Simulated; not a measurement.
# Current across vacuum gaps: Au(111) / 4.0 Å vacuum / Au(111) and others, part 2 of 2

Wanted: the decay constant and apparent barrier from a series of gaps about Au(111) / 4.0 Å vacuum / Au(111).

unnamed code; plane-wave DFT, PBE, PAW files; density and current solved under bias between two reservoirs (Landauer), atoms on ideal sites.

So far. Step 2 (The sweep at 4.0 Å): I/V at 0.4 V is 0.1906 G0 per cell.

### 3. Gap of 5.5 Å, plane to plane

The gap changes to 5.5 Å.

The cell differs from the one that the last finished run ended in (c 65.092 → 66.592 Å).

The input, input.yaml:

```yaml
crystal:
  lattice:
    - [2.8837582304, 0.0, 0.0]
    - [-1.4418791152, 2.4974078859, 0.0]
    - [0.0, 0.0, 66.5915747065]
  atoms:
    - { symbol: Au, position: [0.0, 0.0, 0.1051184032] }
    - { symbol: Au, position: [0.3333333333, 0.6666666667, 0.1404769113] }
    - { symbol: Au, position: [0.6666666667, 0.3333333333, 0.1758354195] }
    - { symbol: Au, position: [0.0, 0.0, 0.2111939276] }
    - { symbol: Au, position: [0.3333333333, 0.6666666667, 0.2465524357] }
    - { symbol: Au, position: [0.6666666667, 0.3333333333, 0.2819109438] }
    - { symbol: Au, position: [0.0, 0.0, 0.317269452] }
    - { symbol: Au, position: [0.3333333333, 0.6666666667, 0.3526279601] }
    - { symbol: Au, position: [0.6666666667, 0.3333333333, 0.3879864682] }
    - { symbol: Au, position: [0.0, 0.0, 0.4233449763] }
    - { symbol: Au, position: [0.3333333333, 0.6666666667, 0.4587034845] }
    - { symbol: Au, position: [0.0, 0.0, 0.5412965155] }
    - { symbol: Au, position: [0.3333333333, 0.6666666667, 0.5766550237] }
    - { symbol: Au, position: [0.6666666667, 0.3333333333, 0.6120135318] }
    - { symbol: Au, position: [0.0, 0.0, 0.6473720399] }
    - { symbol: Au, position: [0.3333333333, 0.6666666667, 0.682730548] }
    - { symbol: Au, position: [0.6666666667, 0.3333333333, 0.7180890562] }
    - { symbol: Au, position: [0.0, 0.0, 0.7534475643] }
    - { symbol: Au, position: [0.3333333333, 0.6666666667, 0.7888060724] }
    - { symbol: Au, position: [0.6666666667, 0.3333333333, 0.8241645805] }
    - { symbol: Au, position: [0.0, 0.0, 0.8595230887] }
    - { symbol: Au, position: [0.3333333333, 0.6666666667, 0.8948815968] }
kpoints:
  mp_grid: { grid: [8, 8, 1] }
hamiltonian:
  xc: pbe
scf:
  occupations: { method: fermi_dirac, width: 0.1 }
  max_iter: 80
output:
  current_voltage:
    leads: [[4, 5], [15, 16]]
    bias: [0.4, 0.8]
    kmesh: [18, 18]
    de: 0.036
    electrode_ends: [10, 11]
  write_potential: true
  write_density: true
  volumetric_format: npy
```

Command:

```console
$ dft run input.yaml --threads 4 --pin off --max-ram 15360MiB --backend cpu --events-out ev --progress --plain --runs-dir out
```

Numbers of over 12 decimals in the logs are rounded to 6 here.

The log of the run:

```text
[...]
Crystal: 22 atoms, lattice volume = 479.587 Å³
Basis set: ecut = 420 eV, 9403 PW (Γ)
Bands: 251, of which v1, the nominal top of the filled ones, is band 209 counted from 1 (208 counted from 0)
Symmetry: 12 space group operations
[...]
k-points: 10 of 64
[...]
SCF iter   1: F=—  HF=-289283.341797 eV  |F-HF|=—  |Δ(HF+E_count)|=         —  Δρ=3.94e-3  dr2=5.65e0  ethr=1.77e-3  ⟨swp⟩=5.8  Hψ=9146  notcnv=0  defer=153
[...]
SCF iter   9: F=-289283.257958 eV  HF=-289283.257958 eV  |F-HF|=6.58e-9  |Δ(HF+E_count)|=   4.13e-9  Δρ=1.01e-6  dr2=9.36e-9  ethr=2.39e-11  ⟨swp⟩=3.5  Hψ=5304  notcnv=0
SCF 1 converged in 9 iterations: F = -289283.257958 eV  dr2 = 9.36e-9
[...]
bias +0 V, iteration  1: dr2 9.72e-2 eV, mean Fermi level 15.0193 eV
bias +0 V, iteration  2: dr2 3.62e-3 eV, mean Fermi level 15.0111 eV
bias +0 V, iteration  3: dr2 3.19e-4 eV, mean Fermi level 15.0170 eV
bias +0 V, iteration  4: dr2 1.74e-5 eV, mean Fermi level 15.0158 eV
bias +0 V, iteration  5: dr2 8.34e-7 eV, mean Fermi level 15.0163 eV
bias +0 V, iteration  6: dr2 1.05e-7 eV, mean Fermi level 15.0164 eV
bias +0 V, iteration  7: dr2 1.50e-8 eV, mean Fermi level 15.0164 eV
bias +0.4 V, iteration  1: dr2 7.17e1 eV, mean Fermi level 15.0342 eV
bias +0.4 V, iteration  2: dr2 9.49e0 eV, mean Fermi level 15.0166 eV
bias +0.4 V, iteration  3: dr2 1.93e-1 eV, mean Fermi level 15.0172 eV
bias +0.4 V, iteration  4: dr2 1.13e-3 eV, mean Fermi level 15.0173 eV
bias +0.4 V, iteration  5: dr2 2.97e-5 eV, mean Fermi level 15.0168 eV
bias +0.4 V, iteration  6: dr2 3.19e-6 eV, mean Fermi level 15.0169 eV
bias +0.4 V, iteration  7: dr2 3.83e-7 eV, mean Fermi level 15.0169 eV
bias +0.4 V, iteration  8: dr2 2.19e-8 eV, mean Fermi level 15.0169 eV
bias +0.8 V, iteration  1: dr2 1.93e-3 eV, mean Fermi level 15.0166 eV
bias +0.8 V, iteration  2: dr2 9.03e-5 eV, mean Fermi level 15.0160 eV
bias +0.8 V, iteration  3: dr2 5.34e-5 eV, mean Fermi level 15.0157 eV
bias +0.8 V, iteration  4: dr2 4.85e-7 eV, mean Fermi level 15.0157 eV
bias +0.8 V, iteration  5: dr2 7.42e-8 eV, mean Fermi level 15.0156 eV
transmission: 123 of 1221 steps passed
transmission: 246 of 1221 steps passed
[...]
transmission: 1369 of 1369 steps passed
[...]
SCF converged after 9 iterations
Free energy (F): -289283.257958 eV
[...]
Internal energy: -289282.973421 eV  (E = F + TS)
E sigma→0 (E₀):  -289283.115689 eV
Entropy (-TS):   -0.284538 eV (-12.934 meV/atom)
Fermi energy:    15.005791 eV
[...]
--- Band table (eV; the first three rows and the last of 10) ---
  k-point 0: bands = [... 205 lower, 12.8012, 12.8012, 12.8012, 12.9482, 12.9482, 12.9482, 12.9482, 13.0245, ... 38 higher]
  k-point 1: bands = [... 205 lower, 12.8152, 12.8210, 12.8210, 12.9726, 12.9727, 13.0542, 13.0543, 13.2779, ... 38 higher]
  k-point 2: bands = [... 205 lower, 13.0016, 13.0203, 13.0204, 13.1158, 13.1158, 13.6268, 13.6475, 14.3525, ... 38 higher]
  k-point 9: bands = [... 205 lower, 17.1342, 17.3762, 17.3781, 17.4492, 17.4519, 17.7940, 17.7990, 17.8857, ... 38 higher]
--- Current–voltage curve ---
[...]
electrodes : end at 30.55 and 36.05 Å
  density    : 267 bands, filled at a thermal energy of 1.000e-1 eV; current at 300 K
[...]
At 0 V the conductance is 8.7344e-7 S, 1.2128e13 S/m².
```

The job ended after 6.1 min (4 threads of Arm Neoverse V1, shared host; peak memory 3.6 GiB; 22 min of CPU time).

Numbers from this step:

```
free energy                               : -289283.2580 eV
energy at zero smearing                   : -289283.1157 eV
Fermi energy                              : 15.01 eV
conductance at 0 V                        : 1.21e13 S/m²
conductance at 0 V per cell               : 0.01127 G₀
current at 0.4 V                          : 3.27e-7 A
voltage drop at 0.4 V                     : 0.3952 V
current at 0.8 V                          : 5.80e-7 A
voltage drop at 0.8 V                     : 0.7881 V
I/V at the lowest positive bias, per cell : 0.01054 G₀
```

Cell area 7.202 Å². The current through one cell, I by bias:

```
bias (V)  current through one cell, I (μA)
   0.000                                 0
   0.400                             0.327
   0.800                             0.580
```

Curves for up to five of the biases; the window between the two Fermi levels is ±V/2. Transmission per spin, zone mean against energy, zero at the mean Fermi level; read off at these points:

```
energy (eV)      0 V    0.4 V    0.8 V
     -0.684        -        -  0.00669
     -0.648        -        -  0.00684
     -0.576        -        -  0.00714
     -0.540        -        -  0.00732
     -0.504        -        -  0.00752
     -0.432        -  0.00807  0.00793
     -0.396        -  0.00829  0.00816
     -0.360        -  0.00851  0.00838
     -0.324        -  0.00873  0.00860
     -0.252  0.00924  0.00921  0.00902
     -0.216  0.00950  0.00946  0.00921
     -0.180  0.00976  0.00971  0.00935
     -0.108   0.0103   0.0103  0.00872
     -0.072   0.0106   0.0105  0.00894
     -0.036   0.0109   0.0108  0.00917
      0.000   0.0113   0.0110  0.00940
      0.036   0.0116   0.0111  0.00961
      0.072   0.0119   0.0108  0.00981
      0.108   0.0123   0.0103  0.00991
      0.180   0.0128   0.0109  0.00907
      0.216   0.0130   0.0112  0.00932
      0.252   0.0127   0.0115  0.00958
      0.324        -   0.0117   0.0101
      0.360        -   0.0104   0.0104
      0.396        -   0.0107   0.0107
      0.432        -   0.0110   0.0111
      0.504        -        -   0.0118
      0.540        -        -   0.0122
      0.576        -        -   0.0126
      0.648        -        -   0.0135
      0.684        -        -   0.0140
```

The open channels of the leads at 0 V, zone mean by energy, zero at the Fermi level:

```
energy (eV)  channels left  channels right
     -0.288          0.769           0.769
     -0.252          0.806           0.806
     -0.216          0.806           0.806
     -0.180          0.806           0.806
     -0.144          0.806           0.806
     -0.108          0.806           0.806
     -0.072          0.806           0.806
     -0.036          0.806           0.806
      0.000          0.806           0.806
      0.036          0.806           0.806
      0.072          0.806           0.806
      0.108          0.806           0.806
      0.144          0.806           0.806
      0.180          0.806           0.806
      0.216          0.806           0.806
      0.252          0.806           0.806
      0.288          0.806           0.806
```

Hartree potential energy less that at 0 V, planar mean against z:

```
z (Å)  0.4 V (eV)  0.8 V (eV)
  0.0    -0.00473     -0.0077
  2.5      0.0869       0.174
  5.0       0.176       0.350
  7.5       0.198       0.396
 10.0       0.200       0.398
 12.5       0.200       0.397
 15.0       0.199       0.396
 17.5       0.198       0.393
 20.0       0.197       0.392
 22.5       0.198       0.394
 25.0       0.198       0.394
 27.5       0.199       0.397
 30.0       0.194       0.388
 32.5       0.109       0.226
 35.0      -0.181      -0.355
 37.5      -0.195      -0.388
 40.0      -0.197      -0.392
 42.5      -0.197      -0.393
 45.0      -0.197      -0.394
 47.5      -0.197      -0.395
 50.0      -0.198      -0.397
 52.5      -0.199      -0.400
 55.0      -0.199      -0.400
 57.5      -0.199      -0.400
 60.0      -0.198      -0.397
 62.5      -0.152      -0.301
 65.0     -0.0629      -0.123
```

I/V at 0.4 V is 0.01054 G0 per cell, against 0.1906 at 4 Å.

By hand for the two widest gaps: β = ln(0.191/0.0105) / (5.5 − 4) Å = 1.93 Å⁻¹, and ħ²β²/8m = 0.9525 eV Å² × β² = 3.55 eV.

### 4. Differences of the sweep at 4.0 Å

This step: plane-wave DFT, PBE, PAW files; density and current solved under bias between two reservoirs (Landauer), differences of the sweep.

dI/dV by differences against bias:

```
bias (V)  dI/dV by differences (G0 a cell)
   0.200                             0.191
   0.600                             0.167
```

### 5. Differences of the sweep at 5.5 Å

The dI/dV by differences by bias:

```
bias (V)  dI/dV by differences (G0 a cell)
   0.200                            0.0105
   0.600                           0.00818
```

### 6. The decay with the gap

This step: plane-wave DFT, PBE, PAW files; density and current solved under bias between two reservoirs (Landauer), atoms on ideal sites; fit of ln against the gap.

The conductance at 0 V by gap:

```
gap (Å)  conductance at 0 V (S/m²)
  4.000                     2.1e14
  5.500                     1.2e13
```

Table of current at 0.8 V by gap:

```
gap (Å)  current at 0.8 V (μA)
  4.000                   11.1
  5.500                  0.580
```

### 7. Summary of results

```
I/V at 0.4 V, gap 4 Å                         : 0.1906 G0 per cell
I/V at 0.4 V, gap 5.5 Å                       : 0.01054 G0 per cell
decay constant β between the two widest gaps  : 1.93 Å⁻¹
apparent barrier ħ²β²/8m from the widest gaps : 3.55 eV
```

**Reading.** Between the two widest gaps the current (at 0.4 V) falls by a factor of 6.9 per ångström (β = 1.9 Å⁻¹), an apparent barrier of 3.5 eV. The gaps are counted from plane to plane of nuclei. An apparent barrier under the work function is expected while the two surface potentials overlap. At 0.8 V the share of the bias that falls between the cuts in the two leads rises from 88 % at 4 Å to 98.5 % at 5.5 Å. On every other k-point the current at 5.5 Å differs by up to 20 % (at 0.4 V), so the mesh isn't converged. Spin-orbit coupling is left out, which matters for Au.

[Logs are printed without paths, hosts, clocks, repeated set-up lines and the standing remarks that a program may print on its own settings, such as how far it seeks lower states.]

[Hosts, paths, dates, database ids (printed as entryN), source tags and the programs' standing remarks are cut or masked in the printed files.]
